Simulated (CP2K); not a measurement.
## NEXAFS of chloride dihydrate from linear-response TDDFT

Where do the core excitations of chloride dihydrate lie (Cl L₂,₃ and O K edges), and which settings decide that?

Program: CP2K 2026.2. Level of theory: linear-response TDDFT with core-valence separation, all-electron GAPW. Results are calculated unless marked as measured.

## Step 1: Starting point

Bond lengths: O2–H4 0.987 Å, O2–H5 0.979 Å, O3–H6 0.992 Å, O3–H7 0.976 Å. Angles: H4–O2–H5 98.3°, H6–O3–H7 96.0°.

## Step 2: Geometry

The start structure is a rough guess, built from the bonding pattern.

The input, run.inp:

```
&GLOBAL
  PROJECT mol
  RUN_TYPE GEO_OPT
  PRINT_LEVEL LOW
  PREFERRED_DIAG_LIBRARY SCALAPACK
&END GLOBAL
&MOTION
  &GEO_OPT
    OPTIMIZER BFGS
    MAX_ITER 160
    MAX_FORCE 1.0E-3
    RMS_FORCE 6.0E-4
    MAX_DR 2.0E-2
    RMS_DR 1.0E-2
  &END GEO_OPT
&END MOTION
&FORCE_EVAL
  &DFT
    BASIS_SET_FILE_NAME BASIS_MOLOPT_UZH
    POTENTIAL_FILE_NAME POTENTIAL_UZH
    CHARGE -1
    &MGRID
      CUTOFF 320
      REL_CUTOFF 40
    &END MGRID
    &POISSON
      PERIODIC NONE
      PSOLVER WAVELET
    &END POISSON
    &SCF
      EPS_SCF 1.0E-6
      MAX_SCF 60
    &END SCF
    &XC
      &XC_FUNCTIONAL PBE
      &END XC_FUNCTIONAL
    &END XC
  &END DFT
  &SUBSYS
    &CELL
      ABC 10 10 10
      PERIODIC NONE
    &END CELL
    &TOPOLOGY
      &CENTER_COORDINATES
      &END CENTER_COORDINATES
    &END TOPOLOGY
    &COORD
      Cl   -1.412000   -1.139600   -1.269900
      O    -0.695300    0.695500    1.462600
      O     1.327800    0.179000   -0.556000
      H    -1.209900    0.136700    0.833100
      H     0.126300    0.780100    0.937300
      H     0.487900    0.116100   -1.080900
      H     1.375400   -0.767900   -0.326200
    &END COORD
    &KIND Cl
      BASIS_SET TZV2P-MOLOPT-PBE-GTH-q7
      POTENTIAL GTH-PBE-q7
    &END KIND
    &KIND O
      BASIS_SET TZV2P-MOLOPT-PBE-GTH-q6
      POTENTIAL GTH-PBE-q6
    &END KIND
    &KIND H
      BASIS_SET TZV2P-MOLOPT-PBE-GTH-q1
      POTENTIAL GTH-PBE-q1
    &END KIND
  &END SUBSYS
&END FORCE_EVAL
```

The run is started by

```sh
$ OMP_NUM_THREADS=2 cp2k.psmp -i run.inp -o run.out
```

Numbers of over 12 decimals in the logs are rounded to 6 here.

Log:

```text
 [... set-up and first SCF ...]
    13 DIIS/Diag.  0.49E-06    0.6     0.00000043       -49.5281420572 -3.64E-12
  *** SCF run converged in    13 steps ***
  Electronic density on regular grids:        -24.0000000101       -0.0000000101
  Core density on regular grids:               22.9999999989       -0.0000000011
  Total charge density on r-space grids:       -1.0000000112
  Total charge density g-space grids:          -1.0000000112
  Overlap energy of the core charge distribution:               5.57436e-08
[...]
Total charge density on r-space grids:       -0.9999997492
  Total charge density g-space grids:          -0.9999997492
  Overlap energy of the core charge distribution:               5.12285e-08
  Self energy of the core charge distribution:               -122.410224
  Core Hamiltonian energy:                                     33.601056
  Hartree energy:                                              50.856573
  Exchange-correlation energy:                                -11.579552
  Total energy:                                               -49.532147
 ENERGY| Total FORCE_EVAL ( QS ) energy [hartree]            -49.532147
```

It took 1.8 min on 2 threads of Arm Neoverse V1, shared host; peak memory 0.64 GiB.

The optimisation converged. Bond lengths (Å): O–H 0.971 to 1.014.

## Step 3: Cl L₂,₃ edge, PBEh(45%), aug-pc-1

These atoms are excited: Cl1 (takes 2 H bonds).

The input, run.inp:

```
&GLOBAL
  PROJECT mol
  RUN_TYPE ENERGY
  PRINT_LEVEL LOW
  PREFERRED_DIAG_LIBRARY SCALAPACK
&END GLOBAL
&FORCE_EVAL
  &DFT
    BASIS_SET_FILE_NAME EMSL_BASIS_SETS
    POTENTIAL_FILE_NAME POTENTIAL
    AUTO_BASIS RI_XAS MEDIUM
    CHARGE -1
    &MGRID
      CUTOFF 300
      REL_CUTOFF 50
      NGRIDS 5
    &END MGRID
    &QS
      METHOD GAPW
    &END QS
    &POISSON
      PERIODIC NONE
      PSOLVER WAVELET
    &END POISSON
    &SCF
      SCF_GUESS ATOMIC
      EPS_SCF 1.0E-07
      MAX_SCF 60
    &END SCF
    &RELATIVISTIC
      METHOD ZORA
      ZORA_TYPE MP
      TRANSFORMATION ATOM
    &END RELATIVISTIC
    &XC
      &XC_FUNCTIONAL
        &HYB_GGA_XC_PBEH
          _BETA 0.45
        &END HYB_GGA_XC_PBEH
      &END XC_FUNCTIONAL
      &HF
        FRACTION 0.45
        &MEMORY
          MAX_MEMORY 4800
        &END MEMORY
      &END HF
    &END XC
    &XAS_TDP
      &DONOR_STATES
        DEFINE_EXCITED BY_INDEX
        ATOM_LIST 1
        STATE_TYPES 2p
        N_SEARCH 7
        LOCALIZE
      &END DONOR_STATES
      TAMM_DANCOFF T
      N_EXCITED 14
      EXCITATIONS RCS_SINGLET
      EXCITATIONS RCS_TRIPLET
      SOC
      GRID Cl 150 200
      &KERNEL
        RI_REGION 3
        &XC_FUNCTIONAL
          &HYB_GGA_XC_PBEH
            _BETA 0.45
          &END HYB_GGA_XC_PBEH
        &END XC_FUNCTIONAL
        &EXACT_EXCHANGE
          FRACTION 0.45
        &END EXACT_EXCHANGE
      &END KERNEL
    &END XAS_TDP
    &LOCALIZE
    &END LOCALIZE
  &END DFT
  &SUBSYS
    &CELL
      ABC 12 12 12
      PERIODIC NONE
    &END CELL
    &TOPOLOGY
      &CENTER_COORDINATES
      &END CENTER_COORDINATES
    &END TOPOLOGY
    &COORD
      Cl   -1.456003   -0.900190   -1.274981
      O    -0.788757    0.627623    1.452938
      O     1.339913    0.162881   -0.677208
      H    -1.233381    0.113721    0.728241
      H     0.076879    0.774292    1.022484
      H     0.420456   -0.120568   -0.997941
      H     1.640892   -0.657759   -0.253532
    &END COORD
    &KIND Cl
      BASIS_SET aug-pc-1
      POTENTIAL ALL
    &END KIND
    &KIND O
      BASIS_SET aug-pc-1
      POTENTIAL ALL
    &END KIND
    &KIND H
      BASIS_SET aug-pc-1
      POTENTIAL ALL
    &END KIND
  &END SUBSYS
&END FORCE_EVAL
```

Log:

```text
[banner, memory and clock lines left out]
 [... set-up lines ...]
 [... banner ...]
 TOTAL NUMBERS AND MAXIMUM NUMBERS
  Total number of            - Atomic kinds:                                   3
                             - Atoms:                                          7
                             - Shell sets:                                    44
                             - Shells:                                        49
                             - Primitive Cartesian functions:                 81
                             - Cartesian basis functions:                    115
                             - Spherical basis functions:                    109
  Maximum angular momentum of the orbital basis functions:                     2
 SCF PARAMETERS         Density guess:                                    ATOMIC
                        max_scf:                                              60
                        max_scf_history:                                       0
                        max_diis:                                              4
                        eps_scf:                                        1.00E-07
                        eps_scf_history:                                0.00E+00
                        eps_diis:                                       1.00E-01
                        eps_eigval:                                     1.00E-05
                        level_shift [a.u.]:                             0.000000
                        Mixing method:                           DIRECT_P_MIXING
                        No outer SCF
 Extrapolation method: initial_guess
 Number of electrons:                                                         38
 Number of occupied orbitals:                                                 19
 Number of molecular orbitals:                                                19
 Number of orbital functions:                                                109
 Number of independent orbital functions:                                    109
 SCF WAVEFUNCTION OPTIMIZATION
  Step     Update method      Time    Convergence         Total energy    Change
     1 P_Mix/Diag. 0.40E+00    5.2     0.46277027      -624.4309063428 -6.24E+02
     2 P_Mix/Diag. 0.40E+00    1.7     0.24709862      -620.6279847530  3.80E+00
     3 P_Mix/Diag. 0.40E+00    1.8     0.15379646      -618.3712053344  2.26E+00
     4 P_Mix/Diag. 0.40E+00    1.7     0.09765611      -617.0289366816  1.34E+00
     5 DIIS/Diag.  0.82E-02    1.7     0.06899452      -616.2283014081  8.01E-01
     6 DIIS/Diag.  0.17E-02    1.7     0.00060949      -615.0348574578  1.19E+00
     7 DIIS/Diag.  0.15E-02    1.7     0.01405499      -615.0348577266 -2.69E-07
     8 DIIS/Diag.  0.92E-02    1.7     0.01096019      -615.0347333757  1.24E-04
     9 DIIS/Diag.  0.77E-04    1.7     0.00007469      -615.0348651585 -1.32E-04
    10 DIIS/Diag.  0.30E-04    1.7     0.00001234      -615.0348651661 -7.58E-09
    11 DIIS/Diag.  0.18E-04    1.8     0.00000553      -615.0348651665 -3.98E-10
    12 DIIS/Diag.  0.37E-05    1.7     0.00000316      -615.0348651666 -1.16E-10
    13 DIIS/Diag.  0.81E-06    1.7     0.00000031      -615.0348651666 -1.17E-11
    14 DIIS/Diag.  0.19E-06    1.7     0.00000019      -615.0348651666 -1.82E-12
    15 DIIS/Diag.  0.13E-06    1.8     0.00000010      -615.0348651666  0.00E+00
  *** SCF run converged in    15 steps ***
  Electronic density on regular grids:        -26.8477760835       11.1522239165
  Core density on regular grids:               37.0000000000       -0.0000000000
  Hard and soft densities (Lebedev):         -155.8606421383     -144.7084182811
  Total Rho_soft + Rho1_hard - Rho1_soft      -37.9999999407
  Total charge density (r-space):              -0.9999999407
  Total Rho_soft + Rho0_soft (g-space):        -1.0000006653
  Overlap energy of the core charge distribution:               8.59239e-08
  Self energy of the core charge distribution:               -350.304563
  Core Hamiltonian energy:                                   -278.538509
  Hartree energy:                                              96.604742
  Exchange-correlation energy:                                 -8.345019
  Hartree-Fock Exchange energy:                               -20.508091
  GAPW| Exc from hard and soft atomic rho1:                   -17.990151
  GAPW| local Eh = 1 center integrals:                        -35.953274
  Total energy:                                              -615.034865
  !===========================================================================!
  !                              XAS TDP                                      !
  !    Starting TDDFPT driven X-rays absorption spectroscopy calculations     !
  !===========================================================================!
  # Create and initialize the XAS_TDP environment
 LOCALIZE| The spread relative to a set of orbitals is computed
 LOCALIZE| Orbitals to be localized: Those with index between          1 and        7
 LOCALIZE| Spread defined by the Berry phase operator
 LOCALIZE| Optimal unitary transformation generated by Jacobi algorithm
  XAS_TDP| Reference calculation: Restricted Closed-Shell Kohn-Sham
  XAS_TDP| Tamm-Dancoff Approximation (TDA): On
  XAS_TDP| Transition Dipole Representation: VELOCITY
  XAS_TDP| EPS_PGF_XAS: 1.0E-05 (= EPS_PGF_ORB)
  XAS_TDP| EPS_FILTER: 1.0E-10
  XAS_TDP| Radial Grid(s) Info: Kind,  na,  nr
                                  Cl, 150, 200
  XAS_TDP| RI Region's Radius:  3.00 Ang
  XAS_TDP| XC Kernel Functional(s) used for the kernel:
 [... set-up lines ...]
  XAS_TDP| Exact Exchange Kernel: Yes
  EXACT_EXCHANGE| Scale: 0.450
  EXACT_EXCHANGE| Potential : Coulomb
  EXACT_EXCHANGE| EPS_SCREENING: 1.0E-08
  XAS_TDP| Overlap matrix occupation:  1.00
  # Localizing core orbitals for better identification
    Spread Functional     sum_in -w_i ln(|z_in|^2)    sum_in w_i(1-|z_in|^2)
                          sum_in w_i(1-|z_in|^2)/n
    Initial Spread (Berry) :                 0.9676763326        0.9651108443
                                             0.1378729778
    Localization by iterative Jacobi rotation
    Localization  for spin   1 converged in   6399 iterations
    Spread Functional     sum_in -w_i ln(|z_in|^2)    sum_in w_i(1-|z_in|^2)
                          sum_in w_i(1-|z_in|^2)/n
    Total Spread (Berry) :                   0.7902655730        0.7887395035
                                             0.1126770719
  # Diagonalize localized MOs wrt the KS matrix in the subspace of each excited
    atom for better donor state identification.
  # Assign the relevant subset of the    7  lowest energy MOs to excited atoms
                    Associated    Associated        Distance to   MO spread (Ang^2)
  Spin  MO index    atom index     atom kind    MO center (Ang)   -w_i ln(|z_ij|^2)
     1         1             1            Cl          2.756E-07           3.130E-03
     1         4             1            Cl          2.369E-04           6.535E-02
     1         5             1            Cl          2.256E-04           5.747E-02
     1         6             1            Cl          4.364E-05           5.747E-02
     1         7             1            Cl          1.289E-05           5.749E-02
  # Integrating the xc kernel on the atomic grids ...
      Excited atom, natoms in RI_REGION:
                 1                    3
  # Computing the RI 3-center Coulomb integrals ...
  # Computing the RI 3-center Exchange integrals for batch    1(/   1) of 1 atoms of kind: Cl
  # Start of calculations for donor state of type 2p for atom   1 of kind Cl
    The following localized MO(s) have been associated with the donor state(s)
    based on the overlap with the components of a minimal STO basis:
                                             Spin   MO index     overlap(sum)
                                                1          5          1.60545
                                                1          6          1.56260
                                                1          7          1.54871
    The next best overlap for spin 1 is 0.00151 for MO with index    4
    Mulliken population analysis retricted to the associated MO(s) yields:
                                                  Spin  MO index     charge
                                                     1         5      1.000
                                                     1         6      1.000
                                                     1         7      1.000
    Calculations done:
    First singlet XAS excitation energy (eV):                198.044067
    First triplet XAS excitation energy (eV):                198.014058
    First SOC XAS excitation energy (eV):                    197.493922
  !===========================================================================!
  !     End of TDDFPT driven X-rays absorption spectroscopy calculations      !
  !===========================================================================!
 ENERGY| Total FORCE_EVAL ( QS ) energy [hartree]           -615.034865
```

It took 36 s on 2 threads; peak memory 1.1 GiB.

109 basis functions. The leading line of an atom is its first one with 35 % of the strongest within 2.5 eV of its lowest line over the strength cut. The first lines with a strength over 0.0003, states within 0.01 eV together:

| atom | energy (eV) | states | strength, one atom |
| --- | --- | --- | --- |
| Cl1 (takes 2 H bonds) | 197.51 | 3 | 0.0005 |
|  | 197.52 | 2 | 0.0009 |
|  | 198.11 | 3 | 0.0004 |
|  | 198.12 | 1 | 0.0004 |
|  | 198.14 | 1 | 0.0005 |
|  | 199.08 | 3 | 0.0005 |
|  | 199.69 | 2 | 0.0004 |

Broadened with Gaussians of full width 0.5 eV, alike atoms added (oscillator strength per eV; rows of zeros left out):

| E (eV) | sum |
| --- | --- |
| 197.25 | 0.001 |
| 197.50 | 0.003 |
| 197.75 | 0.002 |
| 198.00 | 0.002 |
| 198.25 | 0.002 |
| 198.50 | 0.001 |
| 199.00 | 0.001 |
| 199.25 | 0.001 |
| 199.50 | 0.001 |
| 199.75 | 0.001 |
| 200.00 | 0.001 |
| 200.25 | 0.002 |
| 200.50 | 0.002 |
| 200.75 | 0.001 |
| 201.00 | 0.002 |
| 201.25 | 0.005 |
| 201.50 | 0.007 |
| 201.75 | 0.005 |
| 202.00 | 0.005 |
| 202.25 | 0.004 |
| 202.50 | 0.002 |
| 202.75 | 0.003 |
| 203.00 | 0.004 |
| 203.25 | 0.003 |
| 203.50 | 0.002 |
| 203.75 | 0.002 |

## Step 4: GW2X correction, Cl L₂,₃ edge

Changed: GW2X switched on. The orbitals of the earlier run with this functional and basis are copied in, so most of the SCF is skipped.

run.inp, as its differences from that of step 3:

```diff
@@ -25,3 +25,3 @@
     &SCF
-      SCF_GUESS ATOMIC
+      SCF_GUESS RESTART
       EPS_SCF 1.0E-07
@@ -72,2 +72,4 @@
       &END KERNEL
+      &GW2X
+      &END GW2X
     &END XAS_TDP
```

Log:

```text
 [... SCF ...]
 Total energy:                                              -615.034865
 [...]
  # Start of calculations for donor state of type 2p for atom   1 of kind Cl
    The following localized MO(s) have been associated with the donor state(s)
    based on the overlap with the components of a minimal STO basis:
                                             Spin   MO index     overlap(sum)
                                                1          5          1.60545
                                                1          6          1.56260
                                                1          7          1.54871
    The next best overlap for spin 1 is 0.00151 for MO with index    4
    Mulliken population analysis retricted to the associated MO(s) yields:
                                                  Spin  MO index     charge
                                                     1         5      1.000
                                                     1         6      1.000
                                                     1         7      1.000
    - GW2X correction for donor MO with spin  1 and MO index    5:
                             iteration                convergence (eV)
                                     1                        9.946011
                                     2                        1.486810
                                     3                        0.013676
                                     4                        0.000001
      Final GW2X shift for this donor MO (eV):   3.226314
    - GW2X correction for donor MO with spin  1 and MO index    6:
                             iteration                convergence (eV)
[...]
Final GW2X shift for this donor MO (eV):   3.227827
    - GW2X correction for donor MO with spin  1 and MO index    7:
                             iteration                convergence (eV)
[...]
3                        0.013707
                                     4                        0.000001
      Final GW2X shift for this donor MO (eV):   3.227224
    Calculations done:
    First singlet XAS excitation energy (eV):                201.271283
    First triplet XAS excitation energy (eV):                201.241272
    First SOC XAS excitation energy (eV):                    200.721251
    Ionization potentials for XPS (GW2X + SOC):              200.550280
                                                             198.981193
                                                             198.964058
  !===========================================================================!
  !     End of TDDFPT driven X-rays absorption spectroscopy calculations      !
  !===========================================================================!
 ENERGY| Total FORCE_EVAL ( QS ) energy [hartree]           -613.765139
```

Wall time 13 s (2 threads); peak memory 1.1 GiB.

The closing ENERGY line (-613.765 Ha) differs from the SCF total energy (-615.035 Ha); it is printed after the GW2X step and isn't used here.

The lowest line over the strength cut lies at 200.73 eV, against 197.51 eV (PBEh(45%), aug-pc-1).

Core ionisation energies at this level: Cl1 198.96/198.98/200.55 eV; the 2p½ level lies 1.58 eV above the 2p3/2 pair.

(Continued in part 2 of 2.)

[Banner, clock and machine lines of the logs are left out without a mark of their own.]

[Logs are printed without paths, hosts, clocks, repeated set-up lines and the standing remarks that a program may print on its own settings, such as how far it seeks lower states.]

[Hosts, paths, dates, database ids (printed as entryN), source tags and the programs' standing remarks are cut or masked in the printed files.]
